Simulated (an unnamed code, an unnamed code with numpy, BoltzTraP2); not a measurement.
## RbCuBr2 (invented, CuAu-ordered zincblende type): Seebeck coefficient, 300 K against p-type doping, fitted and tested on a withheld row

System: RbCuBr2 (invented, CuAu-ordered zincblende type), 1 Rb, 1 Cu and 2 Br in the cell, space group P-4m2. Cell as run: a = 4.393, b = 4.393, c = 7.002 Å, angles 90.0, 90.0, 90.0°, 4 atoms. From the study “Band extrema and thermoelectric coefficients of RbCuBr2 (invented, CuAu-ordered zincblende type)”.

Method: DFT PBEsol, scalar-relativistic, plane waves, PAW (unnamed code). Settings shared by all rows: cutoff 420 eV. Semilocal functionals usually give gaps that are too small, and light masses that are too light along with them. Spin–orbit coupling is left out, which can shift and split bands of the heavier elements. The structure was built on a prototype and is not known to exist; its stability against other structures was not tested.

Boltzmann transport in rigid bands with a constant relaxation time, without phonon drag. Mean of the diagonal.

Computed values, one withheld:

| p-type doping (cm⁻³) | Seebeck coefficient, 300 K (μV/K) |
| --- | --- |
| 1.000e17 | 929.1 |
| 1.000e18 | 730.7 |
| 3.000e18 | 636.0 |
| 1.000e19 | 532.4 |
| 3.000e19 | 438.0 |
| 1.000e20 | 335.2 |
| 3.000e20 | ? |
| 1.000e21 | 146.3 |

**Question.** Fit the rows given and predict the Seebeck coefficient, 300 K at p-type doping = 3.000e20 cm⁻³.

**Law.** For a non-degenerate semiconductor the Seebeck coefficient moves by (k/e) ln 10 = 198 μV/K for each decade of carriers, a straight line in log10 n. Only rows with |S| over 200 μV/K (a picked bound, near the onset of degeneracy) and past any maximum of |S| are used. In symbols, S = c0 + c1 log10 n, with Seebeck coefficient, 300 K in μV/K.

**Fit.** Least squares on 6 rows: the means are 18.659 for log10 n and 600.233 for the value; the sums about the means are Sxx = 5.80337 and Sxy = -1149.32. So c1 = Sxy/Sxx = -198.044 and c0 = 600.233 − c1 × 18.659 = 4295.54.

| p-type doping (cm⁻³) | log10 n | computed | fit | computed − fit |
| --- | --- | --- | --- | --- |
| 1.000e17 | 17 | 929.1 | 928.79 | 0.31 |
| 1.000e18 | 18 | 730.7 | 730.75 | -0.05 |
| 3.000e18 | 18.477 | 636.0 | 636.28 | -0.28 |
| 1.000e19 | 19 | 532.4 | 532.70 | -0.30 |
| 3.000e19 | 19.477 | 438.0 | 438.24 | -0.24 |
| 1.000e20 | 20 | 335.2 | 334.66 | 0.54 |

The slope is -198 μV/K a decade, 100 % of the non-degenerate 198.

**Prediction.** At p-type doping = 3.000e20 cm⁻³, log10 n = 20.477, so the law predicts 240.19 μV/K. The computed value is 242.9 μV/K, 2.71 above the prediction (1.1 % of it). The row lies beyond the fitted rows, so this is an extrapolation. The miss is 8.4 times the rms residual of the fit, 0.32.

Wall times in the study that this comes from, which may hold more runs than are used here (unnamed code, RbCuBr2, 4 atoms, cutoff 420 eV), all on 2 threads of Intel Xeon 6975P-C (Granite Rapids), shared host:

| run | level | k-mesh | dense mesh | runs | wall time |
| --- | --- | --- | --- | --- | --- |
| SCF | PBEsol | 4×4×4 | – | 1 | 2.5 s |
| cell relaxation | PBEsol | 4×4×4 | – | 1 | 16 s |
| cell relaxation | PBEsol | 6×6×4 | – | 2 | 8.7 to 21 s each |
| SCF | PBEsol, spin-orbit | 6×6×4 | – | 1 | 14 s |
| SCF, dense-mesh levels and bands, from a saved state | PBEsol | 6×6×4 | 14×14×8 | 1 | 14 s |
| SCF and states at listed k-points, from a saved state | PBEsol | 6×6×4 | – | 3 | 3.4 to 12 s each |

[Hosts, paths, dates, database ids (printed as entryN), source tags and the programs' standing remarks are cut or masked in the printed files.]
